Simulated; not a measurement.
# Simulated STM of 2 layers of PbS on Ag(100)

Aim: Tersoff-Hamann images and vacuum spectra of 2 layers of PbS on Ag(100).

Calculated with an electronic-structure code; plane-wave DFT, PBE-D3(BJ), built-in PAW, in the first sound run; inputs show where later runs differ.

This is a report of a sequence of runs, with most program output left out.

### Step 1. Set-up

The cell holds 12 atoms: 8 Ag, 2 S and 2 Pb. Its edges and angles: a = 4.200 Å, b = 4.200 Å, c = 28.705 Å, α = 90.0°, β = 90.0°, γ = 90.0°. Vacuum lies along c.

### Step 2. Relaxation

The structure is relaxed first, because levels and dipoles at a surface follow the positions of the outer atoms.

Contents of input.yaml:

```yaml
crystal:
  lattice:
    - [4.20021428, 0.0, 0.0]
    - [0.0, 4.20021428, 0.0]
    - [0.0, 0.0, 28.705]
  atoms:
    - { symbol: Ag, position: [0.0, 0.5, 0.2961156593] }
    - { symbol: Ag, position: [0.5, 0.0, 0.2961156593] }
    - { symbol: Ag, position: [0.0, 0.0, 0.3673576032] }
    - { symbol: Ag, position: [0.5, 0.5, 0.3673576032] }
    - { symbol: Ag, position: [0.0, 0.5, 0.4385995471] }
    - { symbol: Ag, position: [0.5, 0.0, 0.4385995471] }
    - { symbol: Ag, position: [0.0, 0.0, 0.509841491] }
    - { symbol: Ag, position: [0.5, 0.5, 0.509841491] }
    - { symbol: S, position: [0.5, 0.5, 0.6004180456] }
    - { symbol: Pb, position: [0.0, 0.0, 0.6004180456] }
    - { symbol: S, position: [0.0, 0.0, 0.7038843407] }
    - { symbol: Pb, position: [0.5, 0.5, 0.7038843407] }
kpoints:
  mp_grid: { grid: [7, 7, 1] }
hamiltonian:
  xc: pbe
  dispersion: d3bj
scf:
  occupations: { method: fermi_dirac, width: 0.1 }
  convergence: { dr2_threshold: 1.0e-08 }
efield:
  axis: 3
  dipole_correction: true
  ramp_position: 0.97
  ramp_width: 0.06
relax:
  f_tol: 0.015
  max_steps: 90
  constraints: [{ sites: [0, 1, 2, 3] }]
output:
  write_potential: true
  write_density: true
  volumetric_format: npy
```

Launch:

```bash
dft run input.yaml --threads 4 --pin off --max-ram 12288MiB --backend cpu --events-out ev --progress --plain --runs-dir out
```

The job ended after 2.4 min (4 threads of Arm Neoverse N1, shared host; peak memory 1.6 GiB).

Relaxation path:

```
step  energy less that of the first step (eV)  largest force component (eV/Å)
   1                                   0.0000                          1.8157
   2                                  -0.2919                          0.2865
   3                                  -0.3165                          0.0940
   4                                  -0.3196                          0.0223
   5                                  -0.3198                          0.0056
```

Forces are held to the 8 operations that the run works with; a distortion that breaks them can't arise in this run.

The atoms that moved most (Å):

```
atom     dx     dy      dz  length
 Ag7  0.000  0.000  -0.269   0.269
 S11  0.000  0.000  -0.232   0.232
Pb12  0.000  0.000  -0.147   0.147
 Ag5  0.000  0.000  -0.075   0.075
 Ag6  0.000  0.000  -0.075   0.075
  S9  0.000  0.000   0.060   0.060
 Ag8  0.000  0.000  -0.052   0.052
Pb10  0.000  0.000  -0.011   0.011
```

This step gave:

| Property | Result |
| --- | --- |
| energy at zero smearing | -86346.7545 eV |
| work function, upper face | 3.625 eV |
| work function, lower face | 4.209 eV |
| dipole along the normal | 0.05696 e·Å |
| step between the vacuum levels | -0.5843 eV |

The relaxation took 5 steps and lowered the energy by 0.32 eV; the largest force on the free atoms ends at 0.0056 eV/Å.

The work function of the upper face is 3.62 eV.

### Step 3. Band densities for the images

This step: plane-wave DFT, PBE-D3(BJ), built-in PAW; Tersoff-Hamann images.

In the Tersoff-Hamann model the current follows the density of the states between the Fermi level and the bias, at the tip's place. That density is a faint tail, so the mesh is dense, empty bands are added and converged tightly, and narrow windows give the spectrum.

Contents of input.yaml:

```yaml
crystal:
  lattice:
    - [4.20021428, 0.0, 0.0]
    - [0.0, 4.20021428, 0.0]
    - [0.0, 0.0, 28.705]
  atoms:
    - { symbol: Ag, position: [0.0, 0.5, 0.2961156593] }
    - { symbol: Ag, position: [0.5, 0.0, 0.2961156593] }
    - { symbol: Ag, position: [0.0, 0.0, 0.3673576032] }
    - { symbol: Ag, position: [0.5, 0.5, 0.3673576032] }
    - { symbol: Ag, position: [0.0, 0.5, 0.4359884398] }
    - { symbol: Ag, position: [0.5, 0.0, 0.4359884398] }
    - { symbol: Ag, position: [0.0, 0.0, 0.5004561935] }
    - { symbol: Ag, position: [0.5, 0.5, 0.5080238236] }
    - { symbol: S, position: [0.5, 0.5, 0.6025080051] }
    - { symbol: Pb, position: [0.0, 0.0, 0.6000450004] }
    - { symbol: S, position: [0.0, 0.0, 0.6957966885] }
    - { symbol: Pb, position: [0.5, 0.5, 0.6987527625] }
kpoints:
  mp_grid: { grid: [14, 14, 1] }
hamiltonian:
  xc: pbe
  dispersion: d3bj
scf:
  occupations: { method: fermi_dirac, width: 0.05 }
  convergence: { dr2_threshold: 1.0e-09 }
  n_extra_bands: 25
efield:
  axis: 3
  dipole_correction: true
  ramp_position: 0.97
  ramp_width: 0.06
output:
  band_densities:
    - { e_range: [-0.05, 0] }
    - { e_range: [-0.4, 0] }
    - { e_range: [-1.2, 0] }
    - { e_range: [0, 0.05] }
    - { e_range: [0, 0.4] }
    - { e_range: [0, 1.2] }
    - { e_range: [-2.0, -1.8] }
    - { e_range: [-1.8, -1.6] }
    - { e_range: [-1.6, -1.4] }
    - { e_range: [-1.4, -1.2] }
    - { e_range: [-1.2, -1.0] }
    - { e_range: [-1.0, -0.8] }
    - { e_range: [-0.8, -0.6] }
    - { e_range: [-0.6, -0.4] }
    - { e_range: [-0.4, -0.2] }
    - { e_range: [-0.2, 0.0] }
    - { e_range: [0.0, 0.2] }
    - { e_range: [0.2, 0.4] }
    - { e_range: [0.4, 0.6] }
    - { e_range: [0.6, 0.8] }
    - { e_range: [0.8, 1.0] }
    - { e_range: [1.0, 1.2] }
    - { e_range: [1.2, 1.4] }
    - { e_range: [1.4, 1.6] }
    - { e_range: [1.6, 1.8] }
    - { e_range: [1.8, 2.0] }
  band_residual_tolerance: 0.0001
  dos: { projected: true, e_range: [-5, 4] }
  write_potential: true
  write_density: true
  volumetric_format: npy
```

Run time: 2.9 min. Hardware: 4 threads; peak memory 2.9 GiB; 11 min of CPU time.

This step gave:

- energy at zero smearing: -86346.7198 eV
- work function, upper face: 3.594 eV
- work function, lower face: 4.187 eV
- dipole along the normal: 0.05780 e·Å
- decay constant at -0.05 V: 1.202 Å⁻¹
- decay constant at -0.4 V: 1.145 Å⁻¹
- decay constant at -1.2 V: 1.148 Å⁻¹
- decay constant at +0.05 V: 0.9559 Å⁻¹
- decay constant at +0.4 V: 0.8982 Å⁻¹
- decay constant at +1.2 V: 0.9038 Å⁻¹
- step between the vacuum levels: -0.5929 eV

Tip height over the top atom over a1 and a2. Constant current at the density 3.530e-04 e/Å^3, sample bias +0.4 V.

Values in Å, 12 rows by 16 columns, each cell a mean:
```
2.34 2.33 2.32 2.31 2.30 2.30 2.31 2.32 2.32 2.31 2.31 2.30 2.30 2.31 2.33 2.34
2.32 2.32 2.32 2.33 2.36 2.39 2.42 2.44 2.44 2.43 2.40 2.37 2.34 2.33 2.32 2.32
2.29 2.31 2.34 2.39 2.45 2.51 2.56 2.59 2.59 2.57 2.54 2.48 2.42 2.37 2.32 2.30
2.28 2.31 2.38 2.46 2.54 2.61 2.67 2.70 2.71 2.69 2.65 2.58 2.50 2.42 2.34 2.29
2.28 2.33 2.42 2.52 2.62 2.69 2.75 2.78 2.79 2.77 2.73 2.66 2.57 2.47 2.37 2.30
2.28 2.34 2.44 2.55 2.65 2.73 2.78 2.82 2.82 2.80 2.76 2.69 2.60 2.50 2.39 2.30
2.28 2.34 2.43 2.54 2.64 2.72 2.77 2.81 2.81 2.79 2.75 2.68 2.60 2.49 2.38 2.30
2.28 2.32 2.40 2.50 2.59 2.67 2.72 2.76 2.76 2.74 2.70 2.63 2.55 2.45 2.36 2.29
2.28 2.31 2.36 2.43 2.51 2.57 2.63 2.66 2.66 2.64 2.60 2.54 2.47 2.40 2.33 2.29
2.30 2.31 2.33 2.37 2.41 2.46 2.50 2.53 2.53 2.52 2.49 2.44 2.39 2.35 2.32 2.31
2.33 2.33 2.32 2.32 2.33 2.34 2.37 2.38 2.38 2.37 2.36 2.34 2.32 2.32 2.32 2.33
2.34 2.34 2.32 2.30 2.29 2.28 2.29 2.29 2.29 2.29 2.28 2.28 2.29 2.31 2.33 2.34
```
Columns: a1 from 0 to 0.967; rows upwards: a2 from 0 to 0.967.

Tip height over the top atom over a1 and a2. Constant current at the density 1.136e-04 e/Å^3, sample bias -0.4 V.

Values in Å, 12 rows by 16 columns, each cell a mean:
```
2.53 2.52 2.48 2.44 2.38 2.32 2.27 2.24 2.24 2.26 2.30 2.35 2.41 2.46 2.50 2.53
2.49 2.48 2.46 2.43 2.40 2.38 2.37 2.37 2.37 2.37 2.38 2.39 2.42 2.44 2.47 2.49
2.42 2.42 2.42 2.43 2.45 2.48 2.51 2.53 2.54 2.53 2.50 2.47 2.44 2.42 2.42 2.42
2.33 2.35 2.39 2.45 2.51 2.58 2.63 2.66 2.66 2.64 2.61 2.55 2.48 2.42 2.37 2.34
2.24 2.29 2.37 2.48 2.57 2.65 2.71 2.74 2.75 2.73 2.69 2.62 2.53 2.43 2.33 2.26
2.20 2.26 2.37 2.49 2.60 2.68 2.75 2.78 2.79 2.77 2.72 2.65 2.55 2.44 2.32 2.23
2.21 2.27 2.37 2.49 2.59 2.68 2.74 2.77 2.78 2.76 2.71 2.64 2.55 2.43 2.32 2.24
2.27 2.31 2.38 2.46 2.55 2.63 2.68 2.72 2.72 2.70 2.66 2.60 2.51 2.42 2.34 2.29
2.37 2.38 2.40 2.44 2.49 2.54 2.58 2.61 2.61 2.60 2.56 2.52 2.46 2.42 2.39 2.37
2.45 2.44 2.43 2.43 2.43 2.44 2.46 2.47 2.48 2.47 2.45 2.44 2.43 2.43 2.44 2.45
2.51 2.50 2.47 2.43 2.39 2.35 2.33 2.31 2.31 2.32 2.34 2.37 2.41 2.45 2.49 2.51
2.54 2.52 2.49 2.44 2.38 2.31 2.25 2.22 2.21 2.23 2.28 2.34 2.41 2.46 2.51 2.53
```
Columns: a1 from 0 to 0.967; rows upwards: a2 from 0 to 0.967.

Tip height over the top atom over a1 and a2. Constant current at the density 3.336e-04 e/Å^3, sample bias -1.2 V.

Ten even steps from '0' (2.18 Å) to '9' (2.82 Å), each cell a mean:
```
444443322111000000011122334444
444433322211111111111222333444
443333322222222222222222333334
333333333333444444433333333333
232333333445555555554433333323
222223344556666666665544332222
111223445667778887776654432211
011123456677888888877665432111
001123456778899999887765432110
000123456788999999988765432100
000123567789999999998776532100
000123566788999999988766532100
001123456788999999988765432110
001123456678889998887665432110
111223445667788888776654432211
222223344566677777666544332222
222223334445556665554443332222
333333333334444444443333333333
333333332222333333322223333333
444433322221111111112222333444
444443322111000000011122334444
444443322110000000001122334444
```
Columns: a1 from 0 to 0.967; rows upwards: a2 from 0 to 0.967.

Tip height over the top atom over a1 and a2. Constant current at the density 1.203e-05 e/Å^3, sample bias -1.2 V.

Ten even steps from '0' (3.93 Å) to '9' (4.16 Å), each cell a mean:
```
000000000000000000000000000000
000000000000111111100000000000
000000001111122222111110000000
000000111222333333322211100000
000001122334444444443322110000
000011233445566666554433211000
000012234556677777665543221000
000112345567788888776554321100
000122345678899999887654322100
000123456778999999987765432100
000123456788999999988765432100
000123456778999999987765432100
000123345678899999887654332100
000112345667888888876654321100
000012334566777777766543321000
000011233455666666655433211000
000001123344455555444332110000
000000112223333333332221100000
000000011112222222221111000000
000000000001111111110000000000
000000000000000000000000000000
000000000000000000000000000000
```
Columns: a1 from 0 to 0.967; rows upwards: a2 from 0 to 0.967.

Density over a1 and a2. Constant height 4 Å over the top atom, sample bias +0.4 V.

Values in units of 1e-5 e/Å³, 12 rows by 16 columns, each cell a mean:
```
2.3 2.4 2.4 2.4 2.5 2.5 2.6 2.6 2.6 2.6 2.6 2.5 2.5 2.4 2.4 2.4
2.4 2.4 2.4 2.5 2.6 2.6 2.7 2.7 2.7 2.7 2.7 2.6 2.5 2.5 2.4 2.4
2.4 2.5 2.5 2.6 2.7 2.8 2.9 2.9 2.9 2.9 2.8 2.8 2.7 2.6 2.5 2.5
2.5 2.5 2.6 2.7 2.8 3.0 3.1 3.1 3.1 3.1 3.0 2.9 2.8 2.7 2.6 2.5
2.6 2.6 2.7 2.8 3.0 3.1 3.2 3.3 3.3 3.3 3.2 3.0 2.9 2.8 2.7 2.6
2.6 2.6 2.7 2.9 3.0 3.2 3.3 3.4 3.4 3.4 3.3 3.1 3.0 2.8 2.7 2.6
2.6 2.6 2.7 2.9 3.0 3.2 3.3 3.4 3.4 3.3 3.2 3.1 2.9 2.8 2.7 2.6
2.5 2.6 2.7 2.8 2.9 3.1 3.2 3.2 3.3 3.2 3.1 3.0 2.9 2.7 2.6 2.6
2.5 2.5 2.6 2.7 2.8 2.9 3.0 3.0 3.1 3.0 2.9 2.8 2.7 2.6 2.5 2.5
2.4 2.4 2.5 2.6 2.6 2.7 2.8 2.8 2.9 2.8 2.8 2.7 2.6 2.5 2.5 2.4
2.4 2.4 2.4 2.5 2.5 2.6 2.6 2.7 2.7 2.7 2.6 2.6 2.5 2.4 2.4 2.4
2.3 2.4 2.4 2.4 2.5 2.5 2.6 2.6 2.6 2.6 2.6 2.5 2.5 2.4 2.4 2.3
```
Columns: a1 from 0 to 0.967; rows upwards: a2 from 0 to 0.967.

Local density of states 4 A over the top atom against energy, zero at the Fermi level; values in e/(Å³ eV):

```
energy (eV)  mean over the cell  over S (atom 11)  over Pb (atom 12)
      -1.90              6.0e-6            6.6e-6             9.2e-6
      -1.70              8.3e-6            1.2e-5             7.9e-6
      -1.50              7.5e-6            1.2e-5             9.6e-6
      -1.30              1.3e-5            5.6e-6             3.1e-5
      -1.10              1.1e-5            7.5e-6             1.9e-5
      -0.90              9.6e-6            7.8e-6             1.4e-5
      -0.70              1.0e-5            9.2e-6             1.4e-5
      -0.50              8.5e-6            7.6e-6             1.2e-5
      -0.30              3.9e-6            3.4e-6             5.9e-6
      -0.10              1.7e-5            1.5e-5             2.5e-5
      -0.03              6.6e-6            7.1e-6             1.0e-5
       0.03              3.0e-6            4.2e-6             2.1e-6
       0.10              8.9e-6            8.3e-6             1.2e-5
       0.30              1.3e-4            1.1e-4             1.6e-4
       0.50              1.2e-4            1.1e-4             1.5e-4
       0.70              7.5e-5            6.3e-5             9.6e-5
       0.90              1.8e-4            1.4e-4             2.5e-4
       1.10              1.6e-4            1.2e-4             2.0e-4
       1.30              1.2e-4            9.2e-5             1.5e-4
       1.50              4.1e-4            3.2e-4             5.3e-4
       1.70              3.4e-4            2.3e-4             5.0e-4
       1.90              7.6e-4            4.6e-4            0.00119
```

States from 0 to 1.2 eV. Planar mean of the window's density against height over the top atom:

```
height over the top atom (Å)  planar mean of the window's density (e/Å³)
                        1.50                                     0.00702
                        1.75                                     0.00520
                        2.00                                     0.00370
                        2.25                                     0.00257
                        2.50                                     0.00175
                        2.75                                     0.00117
                        3.00                                      7.8e-4
                        3.25                                      5.1e-4
                        3.50                                      3.3e-4
                        3.75                                      2.1e-4
                        4.00                                      1.3e-4
                        4.25                                      8.5e-5
                        4.50                                      5.4e-5
                        4.75                                      3.4e-5
                        5.00                                      2.1e-5
                        5.25                                      1.3e-5
                        5.50                                      8.2e-6
                        5.75                                      5.1e-6
                        6.00                                      3.2e-6
                        6.25                                      2.0e-6
                        6.50                                      1.2e-6
                        6.75                                      7.9e-7
                        7.00                                      5.0e-7
```

Projected DOS per atom over height of the atomic layer and energy from the Fermi level. Layers: Ag2 Ag2 Ag2 Ag2 PbS PbS from below.

Ten even steps from '0' (0.04 states/eV) to '9' (5.02 states/eV), each cell a mean:
```
000011
000010
000011
000011
000011
000011
000000
000000
000000
000000
000000
000000
000000
000011
000001
000022
221211
987411
955611
845811
766810
565610
```
Columns: height of the atomic layer (Å) from 8.5 to 20.0 (not evenly spaced); rows upwards: energy from the Fermi level (eV) from -4.97 to 3.92.

Band density in the ca plane at fractional y = 0.000, with atoms of Ag and Pb and S within 0.2 Å of it.

Ten steps, logarithmic in the rise over the least value, from '0' (-0.02 × 1e-3 Å⁻³) to '9' (5.45 × 1e-3 Å⁻³), each cell a mean:
```
54798754444446875653340453257636653210000000
55566644444455666653222443145424432110000000
55444444444566666653223332123212322110000000
55444445666566776543212221111101111100000000
55444555899667766543211111100000111000000000
55445555899567766543211111100000111000000000
55444555777667766543211221111001111100000000
55444444545566776653212332112111221100000000
55445544444556666653223442134323332110000000
55687654444446865653231453256535543210000000
54799654443446974653450454267647653210000000
```
Columns run along c (16.0 Å, from fractional 0.32 to 0.88 of the cell), rows up along a (4.2 Å). Atoms in or near the plane, at fractional coordinates: Ag at (0.37, 0.00), Ag at (0.44, 0.50), Ag at (0.50, 0.00), Pb at (0.60, 0.00), S at (0.70, 0.00).

Band density in the ca plane at fractional y = 0.000, with atoms of Ag and Pb and S within 0.2 Å of it.

Ten steps, logarithmic in the rise over the least value, from '0' (-0.29 × 1e-2 Å⁻³) to '9' (3.88 × 1e-2 Å⁻³), each cell a mean:
```
66665579876665556787665455356546765765544444
66666567766666555666665555566545655555444444
66666566666666666666665545555444544455444444
66766556666677666666665544454444444444444444
68976555666689866666655544444444444444444444
68986555666699865666655544444444444444444444
67866555666688766666655544444444444444444444
66666556666666666666665544555444444444444444
66666566666666656666665545565545554555444444
66665578876666555676665555456546765665544444
66665589976665556897665465056556765765544444
```
Columns run along c (16.0 Å, from fractional 0.28 to 0.83 of the cell), rows up along a (4.2 Å). Atoms in or near the plane, at fractional coordinates: Ag at (0.30, 0.50), Ag at (0.37, 0.00), Ag at (0.44, 0.50), Ag at (0.50, 0.00), Pb at (0.60, 0.00), S at (0.70, 0.00).

Band density in the ca plane at fractional y = 0.000, with atoms of Ag and Pb and S within 0.2 Å of it.

Values in units of 1e-2 Å⁻³, 6 rows by 16 columns, each cell a mean:
```
 1.2  1.0  4.0  3.0  1.3  1.1  3.6  1.8  0.6  0.3  1.0  1.6  1.9  1.0  0.1  0.0
 1.7  1.2  1.1  1.5  1.6  1.3  1.4  1.3  0.3  0.5  0.4  0.5  0.7  0.3  0.1  0.0
 4.9  2.6  0.9  1.4  5.8  3.3  1.3  0.9  0.2  0.1  0.1  0.1  0.1  0.1  0.0  0.0
 3.5  1.9  1.0  1.4  4.3  2.7  1.3  1.0  0.3  0.1  0.1  0.2  0.2  0.1  0.0  0.0
 1.5  1.2  1.4  1.6  1.4  1.2  1.5  1.4  0.4  0.7  0.5  0.7  1.1  0.4  0.1  0.0
 1.1  1.0  5.7  3.8  1.3  1.1  5.4  2.0  0.6 -0.1  1.1  1.8  1.7  1.2  0.1  0.0
```
Columns run along c (16.0 Å, from fractional 0.28 to 0.83 of the cell), rows up along a (4.2 Å). Atoms in or near the plane, at fractional coordinates: Ag at (0.30, 0.50), Ag at (0.37, 0.00), Ag at (0.44, 0.50), Ag at (0.50, 0.00), Pb at (0.60, 0.00), S at (0.70, 0.00).

By hand: a state at energy E under a flat barrier decays with κ = 0.512 √(barrier in eV) Å⁻¹. For the window at +0.05 V the mean barrier is 3.59 − (+0.03) = 3.57 eV, so κ = 0.97 Å⁻¹ for states at the zone centre; the fit gives 0.96 Å⁻¹. The two agree.

Over the biases and setpoints the corrugation runs from 0.21 to 0.88 Å.

[end of part 1 of 2]

[Logs are printed without paths, hosts, clocks, repeated set-up lines and the standing remarks that a program may print on its own settings, such as how far it seeks lower states.]

[Hosts, paths, dates, database ids (printed as entryN), source tags and the programs' standing remarks are cut or masked in the printed files.]
